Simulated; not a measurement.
# Simulated STM of Ta(110)-(2x2)-La surface alloy, part 2 of 4

What would an STM show on Ta(110)-(2x2)-La surface alloy at several biases?

Plane-wave DFT, PBE, built-in PAW (the session's first sound run).

So far, work function, upper face (eV): step 2 (relaxation) 3.08.

## (3) Images and spectra

This step: plane-wave DFT, PBE, built-in PAW; Tersoff-Hamann images.

In the Tersoff-Hamann model the current follows the density of the states between the Fermi level and the bias, at the tip's place. That density is a faint tail, so the mesh is dense, empty bands are added and converged tightly, and narrow windows give the spectrum.

Contents of input.yaml:

```yaml
crystal:
  lattice:
    - [5.7330881731, 0.0, 0.0]
    - [1.911029391, 5.4052073657, 0.0]
    - [0.0, 0.0, 24.9135703372]
  atoms:
    - { symbol: Ta, position: [0.0, 0.0, 0.3411795212] }
    - { symbol: Ta, position: [0.0, 0.5, 0.3411795212] }
    - { symbol: Ta, position: [0.5, 0.0, 0.3411795212] }
    - { symbol: Ta, position: [0.5, 0.5, 0.3411795212] }
    - { symbol: Ta, position: [0.25, 0.25, 0.435125247] }
    - { symbol: Ta, position: [0.25, 0.75, 0.435125247] }
    - { symbol: Ta, position: [0.75, 0.25, 0.435125247] }
    - { symbol: Ta, position: [0.75, 0.75, 0.435125247] }
    - { symbol: Ta, position: [-0.0007770097, -0.0007770097, 0.5276790723] }
    - { symbol: Ta, position: [0.0027867234, 0.4972132766, 0.5315970958] }
    - { symbol: Ta, position: [0.4972132766, 0.0027867234, 0.5315970958] }
    - { symbol: Ta, position: [0.5007770097, 0.5007770097, 0.5276790723] }
    - { symbol: Ta, position: [0.25, 0.25, 0.621477988] }
    - { symbol: Ta, position: [0.25, 0.75, 0.6150908396] }
    - { symbol: Ta, position: [0.75, 0.25, 0.6150908396] }
    - { symbol: La, position: [0.75, 0.75, 0.659393967] }
kpoints:
  mp_grid: { grid: [12, 12, 1] }
hamiltonian:
  xc: pbe
scf:
  occupations: { method: fermi_dirac, width: 0.05 }
  convergence: { dr2_threshold: 1.0e-09 }
  n_extra_bands: 31
efield:
  axis: 3
  dipole_correction: true
  ramp_position: 0.97
  ramp_width: 0.06
output:
  band_densities:
    - { e_range: [-0.2, 0] }
    - { e_range: [-0.7, 0] }
    - { e_range: [-1.5, 0] }
    - { e_range: [0, 0.2] }
    - { e_range: [0, 0.7] }
    - { e_range: [0, 1.5] }
    - { e_range: [-2.0, -1.8] }
    - { e_range: [-1.8, -1.6] }
    - { e_range: [-1.6, -1.4] }
    - { e_range: [-1.4, -1.2] }
    - { e_range: [-1.2, -1.0] }
    - { e_range: [-1.0, -0.8] }
    - { e_range: [-0.8, -0.6] }
    - { e_range: [-0.6, -0.4] }
    - { e_range: [-0.4, -0.2] }
    - { e_range: [0.2, 0.4] }
    - { e_range: [0.4, 0.6] }
    - { e_range: [0.6, 0.8] }
    - { e_range: [0.8, 1.0] }
    - { e_range: [1.0, 1.2] }
    - { e_range: [1.2, 1.4] }
    - { e_range: [1.4, 1.6] }
    - { e_range: [1.6, 1.8] }
    - { e_range: [1.8, 2.0] }
  band_residual_tolerance: 0.0001
  dos: { projected: true, e_range: [-5, 4] }
  write_potential: true
  write_density: true
  volumetric_format: npy
```

On the command line:

```bash
$ dft run input.yaml --threads 4 --pin off --max-ram 12288MiB --backend cpu --events-out ev --progress --plain --runs-dir out
```

Numbers of over 12 decimals in the logs are rounded to 6 here.

The program printed:

```text
La: projections on atomic orbitals take those of the free atom [Kr 4d10] 4f0 5s2 5p6 5d1 6s2, of charge +0.00 (hamiltonian.pseudopotentials.projection_atoms); the dataset's partial waves leave at most 1.9e-5 of an orbital's norm unspanned inside its sphere
[...]
Crystal: 16 atoms, lattice volume = 772.035 Å³
Basis set: ecut = 420 eV, 15131 PW (Γ)
Bands: 134, of which v1, the nominal top of the filled ones, is band 103 counted from 1 (102 counted from 0)
Symmetry: 4 space group operations
[...]
k-points: 43 of 144
[...]
SCF iter   1: F=—  HF=-155225.446172 eV  |F-HF|=—  |Δ(HF+E_count)|=         —  Δρ=4.76e-3  dr2=1.70e0  ethr=1.77e-3  p=0.261 e·Å  D=6.11e-2 V/Å  ΔV_dip=-1.52 eV  dr2_dipole=1.20e-3  V_vac-E_F(+/−)=3.42/4.94 eV  ⟨swp⟩=9.1  Hψ=27174  notcnv=0  defer=385
[...]
SCF iter  10: F=-155225.371790 eV  HF=-155225.371790 eV  |F-HF|=2.91e-11  |Δ(HF+E_count)|=   1.86e-9  Δρ=1.47e-7  dr2=2.96e-10  ethr=1.00e-12  p=0.296 e·Å  D=6.94e-2 V/Å  ΔV_dip=-1.73 eV  dr2_dipole=1.75e-12  V_vac-E_F(+/−)=3.08/4.81 eV  ⟨swp⟩=23.7  Hψ=28865  notcnv=0
SCF 1 converged in 10 iterations: F = -155225.371790 eV  dr2 = 2.96e-10
[...]
NSCF: frozen V_eff on 6 k-points
efield: sawtooth ramp at fractional position 0.9700 (kept from the solve that this one continues, or follows in the run), width 0.0600; the density the first Hamiltonian is built on has a dipole p = 0.296 e·Å; the dipole correction subtracts the counter field D = 6.94e-2 V/Å, which shifts the + side's vacuum level by -1.73 eV against the − side's; the planar-averaged density in the ramp window peaks in size at 7.6e-6 e/Å³
[...]
SCF converged after 10 iterations
Free energy (F): -155225.371790 eV
[...]
Internal energy: -155225.209612 eV  (E = F + TS)
E sigma→0 (E₀):  -155225.290701 eV
Entropy (-TS):   -0.162178 eV (-10.136 meV/atom)
Fermi energy:    4.817400 eV
Dipole field:    D = 0.069439 V/Å  (p = 0.296262 e·Å, saw-weighted, corrected)
Work function:   Φ+ = 3.0750 eV   Φ− = 4.8050 eV
[...]
--- Band table (eV; the first three rows and the last of 43) ---
  k-point 0: bands = [... 99 lower, 4.9299, 5.0770, 5.0886, 5.1778, 5.3630, 5.6060, 5.8054, 5.8819, ... 27 higher]
  k-point 1: bands = [... 99 lower, 4.9194, 4.9639, 5.0639, 5.1666, 5.3701, 5.5396, 5.6851, 5.8103, ... 27 higher]
  k-point 2: bands = [... 99 lower, 4.7603, 4.8498, 4.9743, 5.0824, 5.2778, 5.3709, 5.4818, 5.5725, ... 27 higher]
  k-point 42: bands = [... 99 lower, 4.5777, 4.7755, 4.8861, 4.9492, 4.9806, 5.1253, 5.1412, 5.1492, ... 27 higher]
--- Band densities, each state counted as filled ---
  window                                       electrons  max residual (eV)  cut levels
  e_range: [-0.2, 0]                            4.250000             4.5e-6           0
  e_range: [-0.7, 0]                           16.861111             4.5e-6           0
  e_range: [-1.5, 0]                           38.277778             4.5e-6           0
  e_range: [0, 0.2]                             3.625000             2.6e-5           0
  e_range: [0, 0.7]                            12.013889             4.8e-5           0
  e_range: [0, 1.5]                            21.513889             4.8e-5           0
  e_range: [-2, -1.8]                           1.555556             2.0e-6           0
  e_range: [-1.8, -1.6]                         2.208333             2.2e-6           0
  e_range: [-1.6, -1.4]                         5.166667             2.3e-6           0
  e_range: [-1.4, -1.2]                         5.847222             2.3e-6           0
  e_range: [-1.2, -1]                           5.486111             2.3e-6           0
  e_range: [-1, -0.8]                           5.250000             2.4e-6           0
  e_range: [-0.8, -0.6]                         4.694444             2.3e-6           0
  e_range: [-0.6, -0.4]                         4.972222             2.3e-6           0
  e_range: [-0.4, -0.2]                         5.194444             2.5e-6           0
  e_range: [0.2, 0.4]                           3.555556             4.8e-5           0
  e_range: [0.4, 0.6]                           3.222222             4.4e-5           0
  e_range: [0.6, 0.8]                           2.930556             3.5e-5           0
  e_range: [0.8, 1]                             2.541667             3.5e-5           0
  e_range: [1, 1.2]                             2.083333             3.2e-5           0
  e_range: [1.2, 1.4]                           2.430556             3.1e-5           0
  e_range: [1.4, 1.6]                           2.861111             3.1e-5           0
  e_range: [1.6, 1.8]                           2.861111             3.3e-5           0
  e_range: [1.8, 2]                             4.013889             3.4e-5           0
```

Elapsed: 2.5 min, on 4 threads of Intel Xeon Platinum 8488C (Sapphire Rapids), shared host; peak memory 5.6 GiB; 10 min of CPU time.

Numbers from this step:

| Quantity | Value |
| --- | --- |
| energy at zero smearing | -155225.2907 eV |
| work function, upper face | 3.075 eV |
| work function, lower face | 4.805 eV |
| dipole along the normal | 0.2963 e·Å |
| decay constant at -0.2 V | 0.9410 Å⁻¹ |
| decay constant at -0.7 V | 0.9668 Å⁻¹ |
| decay constant at -1.5 V | 0.9983 Å⁻¹ |
| decay constant at +0.2 V | 0.8948 Å⁻¹ |
| decay constant at +0.7 V | 0.8656 Å⁻¹ |
| decay constant at +1.5 V | 0.7583 Å⁻¹ |
| step between the vacuum levels | -1.730 eV |

Tip height over the top atom over a1 and a2. Constant current at the density 1.799e-04 e/Å^3, sample bias +0.7 V.

Ten even steps from '0' (3.21 Å) to '9' (3.61 Å):
```
56778888877654444445
56678888876543322334
56677888776432111234
56677887765431000124
56778887765421000124
56778877665421000134
67788877665432111234
67888887665433223345
77888887765544444456
78899888766555555667
88999988776666666777
89999998877766677788
99999999888777777888
99999999988887788888
89999999998888888888
88999999999888887788
88899999999888777777
77889999998887776667
67788999988777666666
66788899887766555555
```
Columns: a1 from 0 to 0.95; rows upwards: a2 from 0 to 0.95.

Tip height over the top atom over a1 and a2. Constant current at the density 5.487e-04 e/Å^3, sample bias +1.5 V.

Ten even steps from '0' (3.43 Å) to '9' (3.54 Å):
```
32234567788878887654
54456778888777777765
66677899998876666776
88889999998876666677
89999999998876666678
89999998888776666678
89999877666677666678
88887765445567777777
88776543223456788878
77665431111356888888
76554210001246899988
65443210001246899987
65432100001357899987
54321110113467999976
42211111224578999875
31101112345679999764
10000123456789998753
10001234456789998642
10001245567889998642
11113456677888888653
```
Columns: a1 from 0 to 0.95; rows upwards: a2 from 0 to 0.95.

Tip height over the top atom over a1 and a2. Constant current at the density 9.186e-05 e/Å^3, sample bias -0.7 V.

Ten even steps from '_' (3.23 Å) to '@' (3.57 Å):
```
%%@@@@@@@@@@@@%%%%####**++++++++++**####
%%%%@@@@@@@@@@@@%%##**++==------==++**##
##%%@@@@@@@@@@@@%%##**++--::....::--++**
##%%@@@@@@@@@@@@%%##**++--..____..::==++
**%%%%@@@@@@@@@@%%%%**++--..______..--++
**##%%@@@@@@@@@@@@%%##++==::..____..--++
**##%%@@@@@@@@@@@@%%##**++--::....::--++
**##%%@@@@@@@@@@@@%%%%##**++==------==++
####%%%%@@@@@@@@@@@@%%####**++++++++++**
##%%%%%%@@@@@@@@@@@@%%%%%%####********##
%%%%%%%%%%%%@@@@@@@@@@@@%%%%%%%%########
%%%%%%%%%%%%%%@@@@@@@@@@@@@@@@%%%%%%%%%%
%%%%%%%%%%%%%%%%@@@@@@@@@@@@@@@@@@@@@@%%
@@%%%%%%%%%%%%%%%%@@@@@@@@@@@@@@@@@@@@@@
@@%%%%%%%%%%%%%%%%%%@@@@@@@@@@@@@@@@@@@@
@@@@%%%%%%%%%%%%%%%%@@@@@@@@@@@@@@@@@@@@
@@@@@@%%%%%%%%%%%%%%%%%%@@@@@@@@@@@@@@@@
@@@@@@@@%%%%%%%%%%%%%%%%%%%%%%%%@@@@@@@@
@@@@@@@@@@%%%%%%%%%%%%########%%%%%%%%@@
%%@@@@@@@@@@@@%%%%%%####********####%%%%
```
Columns: a1 from 0 to 0.95; rows upwards: a2 from 0 to 0.95.

Tip height over the top atom over a1 and a2. Constant current at the density 1.994e-04 e/Å^3, sample bias -1.5 V.

Ten even steps from '_' (3.20 Å) to '@' (3.57 Å):
```
@@@@@@@@@@@@@@%%%%##****++++++++**##%%%%
%%@@@@@@@@@@@@%%%%##**++==----==++**##%%
%%@@@@@@@@@@@@@@%%##**++--::::::--==**##
##%%@@@@@@@@@@@@%%##**++--::____..--++**
##%%@@@@@@@@@@@@@@%%##++==::______::==++
**##%%@@@@@@@@@@@@%%##**++--..____::--++
**##%%@@@@@@@@@@@@@@%%##**==--::::::--++
**##%%%%@@@@@@@@@@@@%%%%##**++==----==++
**##%%%%@@@@@@@@@@@@@@%%%%##**++++++++**
####%%%%%%@@@@@@@@@@@@@@%%%%####********
######%%%%%%%%@@@@@@@@@@@@@@%%%%########
%%####%%%%%%%%%%@@@@@@@@@@@@@@@@%%%%%%%%
%%%%%%####%%%%%%%%@@@@@@@@@@@@@@@@@@%%%%
%%%%%%######%%%%%%%%@@@@@@@@@@@@@@@@@@@@
@@%%%%%%######%%%%%%@@@@@@@@@@@@@@@@@@@@
@@%%%%%%%%######%%%%%%@@@@@@@@@@@@@@@@@@
@@@@%%%%%%%%####%%%%%%%%%%@@@@@@@@@@@@@@
@@@@@@%%%%%%%%%%####%%%%%%%%%%@@@@@@@@@@
@@@@@@@@%%%%%%%%##############%%%%@@@@@@
@@@@@@@@@@@@%%%%%%####********####%%%%@@
```
Columns: a1 from 0 to 0.95; rows upwards: a2 from 0 to 0.95.

Density over a1 and a2. Constant height 3.5 Å over the top atom, sample bias +1.5 V.

Values in units of 1e-4 e/Å³, 12 rows by 16 columns, each cell a mean:
```
5.3 5.3 5.3 5.4 5.5 5.6 5.7 5.7 5.7 5.6 5.6 5.6 5.6 5.6 5.5 5.4
5.5 5.5 5.6 5.6 5.7 5.8 5.8 5.8 5.7 5.6 5.6 5.5 5.5 5.5 5.6 5.5
5.7 5.7 5.8 5.8 5.8 5.8 5.8 5.8 5.7 5.6 5.6 5.5 5.5 5.5 5.6 5.6
5.7 5.8 5.8 5.8 5.7 5.7 5.6 5.6 5.6 5.6 5.6 5.5 5.5 5.5 5.6 5.6
5.7 5.7 5.7 5.7 5.6 5.5 5.4 5.4 5.4 5.5 5.5 5.6 5.6 5.6 5.6 5.6
5.6 5.6 5.5 5.5 5.3 5.2 5.2 5.1 5.2 5.3 5.5 5.6 5.7 5.7 5.7 5.7
5.6 5.5 5.4 5.3 5.2 5.1 5.0 5.0 5.1 5.3 5.5 5.6 5.8 5.8 5.7 5.7
5.5 5.3 5.3 5.2 5.1 5.0 5.0 5.1 5.2 5.3 5.5 5.7 5.8 5.8 5.7 5.6
5.3 5.2 5.1 5.1 5.1 5.1 5.1 5.2 5.3 5.5 5.6 5.8 5.8 5.8 5.6 5.5
5.2 5.1 5.0 5.1 5.1 5.2 5.2 5.3 5.5 5.6 5.7 5.8 5.8 5.7 5.5 5.3
5.1 5.0 5.0 5.1 5.2 5.3 5.3 5.4 5.6 5.7 5.8 5.8 5.8 5.6 5.4 5.3
5.1 5.1 5.1 5.2 5.3 5.4 5.5 5.5 5.6 5.7 5.7 5.8 5.7 5.6 5.4 5.3
```
Columns: a1 from 0 to 0.95; rows upwards: a2 from 0 to 0.95.

Local density of states 4 A over the top atom against energy, zero at the Fermi level; values in e/(Å³ eV):

```tsv
energy (eV)	mean over the cell	over La (atom 16)	over Ta (atom 13)
-1.90	2.4e-6	3.9e-6	2.0e-6
-1.70	6.7e-6	3.6e-6	9.0e-6
-1.50	1.6e-5	1.1e-5	1.8e-5
-1.30	2.1e-5	1.2e-5	2.0e-5
-1.10	6.9e-5	4.8e-5	5.8e-5
-0.90	6.2e-5	4.0e-5	6.2e-5
-0.70	4.9e-5	2.9e-5	5.5e-5
-0.50	3.5e-5	2.2e-5	3.3e-5
-0.30	5.6e-5	3.8e-5	6.1e-5
-0.10	6.8e-5	4.7e-5	6.9e-5
0.10	6.2e-5	5.0e-5	7.2e-5
0.30	1.1e-4	8.5e-5	1.3e-4
0.50	1.1e-4	6.2e-5	1.4e-4
0.70	2.0e-4	1.1e-4	2.4e-4
0.90	1.2e-4	7.2e-5	1.3e-4
1.10	1.6e-4	1.9e-4	1.3e-4
1.30	4.1e-4	5.7e-4	2.9e-4
1.50	8.1e-4	0.00117	6.0e-4
1.70	0.00182	0.00290	0.00145
1.90	0.00326	0.00533	0.00247
```

States from 0 to 0.7 eV. The planar mean of the window's density by height over the top atom:

```tsv
height over the top atom (Å)	planar mean of the window's density (e/Å³)
1.50	0.00507
1.75	0.00334
2.00	0.00221
2.25	0.00146
2.50	9.6e-4
2.75	6.3e-4
3.00	4.2e-4
3.25	2.7e-4
3.50	1.8e-4
3.75	1.2e-4
4.00	7.6e-5
4.25	4.9e-5
4.50	3.2e-5
4.75	2.0e-5
5.00	1.3e-5
5.25	8.3e-6
5.50	5.3e-6
5.75	3.4e-6
6.00	2.2e-6
6.25	1.4e-6
6.50	8.7e-7
6.75	5.5e-7
```

Projected DOS per atom over height of the atomic layer and energy from the Fermi level. Layers: Ta4 Ta4 Ta4 Ta3 La from below.

Values in states/eV, 22 rows by 5 columns, each cell a mean:
```
 1.0  0.7  0.7  0.7 21.6
 1.0  0.5  0.6  0.7  7.7
 1.0  0.5  0.6  0.8  2.9
 0.7  0.4  0.5  0.7  1.5
 0.7  0.4  0.6  1.0  1.6
 1.0  0.5  0.7  1.3  1.8
 1.3  0.9  0.8  1.1  1.8
 1.5  1.1  1.0  1.4  1.4
 2.3  1.3  1.2  1.6  1.3
 1.7  1.2  1.3  1.6  1.3
 1.8  1.7  1.6  2.2  1.7
 1.4  1.9  1.7  1.4  0.8
 0.6  0.5  0.6  0.7  0.5
 0.7  0.6  0.8  0.9  0.6
 0.6  0.6  0.8  1.0  0.8
 0.9  1.1  1.1  0.9  0.5
 1.0  1.1  1.1  0.7  0.4
 0.5  0.7  0.7  0.5  0.2
 0.5  0.8  0.8  0.5  0.2
 0.4  0.6  0.6  0.4  0.2
 0.3  0.3  0.3  0.3  0.1
 0.2  0.3  0.2  0.2  0.1
```
Columns: height of the atomic layer (Å) from 8.5 to 16.4 (not evenly spaced); rows upwards: energy from the Fermi level (eV) from -4.97 to 2.38.

Band density in the ca plane at fractional y = 0.750, with atoms of Ta and La within 0.2 Å of it.

Ten steps, logarithmic in the rise over the least value, from '0' (0.00 × 1e-2 Å⁻³) to '9' (4.04 × 1e-2 Å⁻³), each cell a mean:
```
77776667887667777655677776432100000000000000
77666678997777776655567776532100000000000000
66666789988777766554567887532100000000000000
66556788889876666544457987532100000000000000
66666789988777766554567887532100000000000000
77666678997777777655567776532100000000000000
77776667887667777655677776432100000000000000
78776567887667776666777765432100000000000000
77766668987666666678888765432110000000000000
66666679997776656779998755432110000000000000
66556789888776566778899754432110000000000000
66556789888776566778899754432110000000000000
66666679997776656779998755432110000000000000
77766668987666666678888765432110000000000000
78876567887667776666777765432100000000000000
```
Columns run along c (16.0 Å, from fractional 0.32 to 0.96 of the cell), rows up along a (5.7 Å). Atoms in or near the plane, at fractional coordinates: Ta at (0.44, 0.25), Ta at (0.44, 0.75), Ta at (0.62, 0.25), La at (0.66, 0.75).

Band density in the ca plane at fractional y = 0.750, with atoms of Ta and La within 0.2 Å of it.

Ten steps, logarithmic in the rise over the least value, from '0' (0.00 Å⁻³) to '9' (0.14 Å⁻³), each cell a mean:
```
88876667887777877666667776532100000000000000
77776778998777776655567776532100000000000000
77667789998777776554567777632100000000000000
77667789889877766544457887642100000000000000
77667789998777776554567777632100000000000000
77776778998777776655567776532100000000000000
88876667887777877666667776532100000000000000
88876667887777777666777765432100000000000000
88876678988777777778888765432100000000000000
77776779998777767789999765432100000000000000
77666789988877667789899765432100000000000000
77666789888877667789899765432100000000000000
77776779998777767789999765432100000000000000
88876678988777777778888765432100000000000000
88876667887777777666777765432100000000000000
```
Columns run along c (16.0 Å, from fractional 0.32 to 0.96 of the cell), rows up along a (5.7 Å). Atoms in or near the plane, at fractional coordinates: Ta at (0.44, 0.25), Ta at (0.44, 0.75), Ta at (0.62, 0.25), La at (0.66, 0.75).

Band density in the ca plane at fractional y = 0.750, with atoms of Ta and La within 0.2 Å of it.

Values in Å⁻³, 8 rows by 16 columns, each cell a mean:
```
0.12 0.09 0.12 0.17 0.10 0.11 0.06 0.05 0.08 0.04 0.00 0.00 0.00 0.00 0.00 0.00
0.08 0.09 0.19 0.20 0.10 0.08 0.04 0.04 0.10 0.07 0.00 0.00 0.00 0.00 0.00 0.00
0.08 0.09 0.18 0.21 0.10 0.09 0.04 0.04 0.09 0.06 0.00 0.00 0.00 0.00 0.00 0.00
0.13 0.09 0.10 0.15 0.10 0.12 0.07 0.06 0.08 0.04 0.01 0.00 0.00 0.00 0.00 0.00
0.11 0.09 0.12 0.17 0.11 0.10 0.11 0.14 0.11 0.03 0.01 0.00 0.00 0.00 0.00 0.00
0.07 0.09 0.21 0.22 0.12 0.07 0.15 0.23 0.16 0.03 0.01 0.00 0.00 0.00 0.00 0.00
0.08 0.09 0.19 0.22 0.11 0.08 0.15 0.23 0.16 0.03 0.01 0.00 0.00 0.00 0.00 0.00
0.13 0.09 0.10 0.15 0.11 0.11 0.09 0.11 0.10 0.04 0.01 0.00 0.00 0.00 0.00 0.00
```
Columns run along c (16.0 Å, from fractional 0.32 to 0.96 of the cell), rows up along a (5.7 Å). Atoms in or near the plane, at fractional coordinates: Ta at (0.44, 0.25), Ta at (0.44, 0.75), Ta at (0.62, 0.25), La at (0.66, 0.75).

By hand: a state at energy E under a flat barrier decays with κ = 0.512 √(barrier in eV) Å⁻¹. For the window at +0.2 V the mean barrier is 3.08 − (+0.10) = 2.98 eV, so κ = 0.88 Å⁻¹ for states at the zone centre; the fit gives 0.89 Å⁻¹. The two agree.

Over the biases and setpoints the corrugation runs from 0.11 to 0.40 Å.

[end of part 2 of 4]

[Logs are printed without paths, hosts, clocks, repeated set-up lines and the standing remarks that a program may print on its own settings, such as how far it seeks lower states.]

[Hosts, paths, dates, database ids (printed as entryN), source tags and the programs' standing remarks are cut or masked in the printed files.]
